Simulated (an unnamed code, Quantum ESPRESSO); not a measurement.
## Mode couplings of TiFe in the B2 ordering in a second program: relaxing cell and atoms

unnamed code; DFT PBEsol, scalar-relativistic, plane waves, PAW.

It takes space group Pm-3m (No. 221, cubic). Conventional cell: a = 2.920 Å, b = 2.920 Å, c = 2.920 Å, α = 90.00°, β = 90.00°, γ = 90.00°. Nearest to Fe lie 8 Ti at 2.53 Å. Nearest to Ti lie 8 Fe at 2.53 Å. Farther neighbours are not listed.

Step by step:

```
step  energy less that of the first step (eV)  largest force component (eV/Å)  pressure (GPa)  volume (Å³)
   1                                   0.0000                          0.0000           -0.95        24.89
   2                                  -0.0004                          0.0000           -0.09        24.79
   3                                  -0.0004                          0.0000            0.00        24.78
   4                                  -0.0003                          0.0000            0.00        24.78
```

The log counts 1 steps on a newly chosen plane-wave basis, not all of them marked here; energy and pressure can jump at such steps.

```csv
"conventional cell, symmetrised",before,after,change
a (Å),2.920,2.915,-0.2 %
b (Å),2.920,2.915,-0.2 %
c (Å),2.920,2.915,-0.2 %
volume (Å³/atom),12.44,12.39,-0.5 %
```

The relaxed structure:

```
Fe Ti
1.0
     2.91528    0.00000    0.00000
     0.00000    2.91528    0.00000
     0.00000    0.00000    2.91528
Fe Ti
1 1
Direct
  0.00000 0.00000 0.00000
  0.50000 0.50000 0.50000
```

This step gave:

- pressure: -0.001166 GPa
- volume per atom: 12.39 Å³
- metallic on mesh: yes
- gap on the k-mesh: 0 eV

What was run to get this?

The system, level and task follow from the heading and the kind of results. Meshes, cutoffs and thresholds can't be read from the results; these are the ones that the run used.

File input.yaml:

```yaml
crystal:
  lattice:
    - [2.9196938078, 0.0, 0.0]
    - [0.0, 2.9196938078, 0.0]
    - [0.0, 0.0, 2.9196938078]
  atoms:
    - { symbol: Fe, position: [0.0, 0.0, 0.0], spin: 0.13 }
    - { symbol: Ti, position: [0.5, 0.5, 0.5] }
kpoints:
  mp_grid: { grid: [10, 10, 10] }
hamiltonian:
  xc: pbesol
scf:
  occupations: { method: gaussian, width: 0.1 }
output:
  forces: true
  stress: true
  eigenvalues: true
  populations: true
magnetization:
  spin_polarized: true
relax:
  adjacent_minimum: "off"
  f_tol: 0.005
  max_steps: 80
  cell: { stress_tol: 0.05 }
```

Launch:

```sh
dft run input.yaml --threads 4 --pin off --max-ram 8192MiB --backend cpu --events-out ev --progress --plain --runs-dir out
```

Measured cost: 5.3 s on 4 threads of Arm Neoverse V1, shared host (unnamed code, cell relaxation, PBEsol, spin-polarised, TiFe, 2 atoms, k-mesh 10×10×10, cutoff 420 eV).

[Logs are printed without paths, hosts, clocks, repeated set-up lines and the standing remarks that a program may print on its own settings, such as how far it seeks lower states.]

[Hosts, paths, dates, database ids (printed as entryN), source tags and the programs' standing remarks are cut or masked in the printed files.]

[This study's Quantum ESPRESSO runs used version 7.5.]
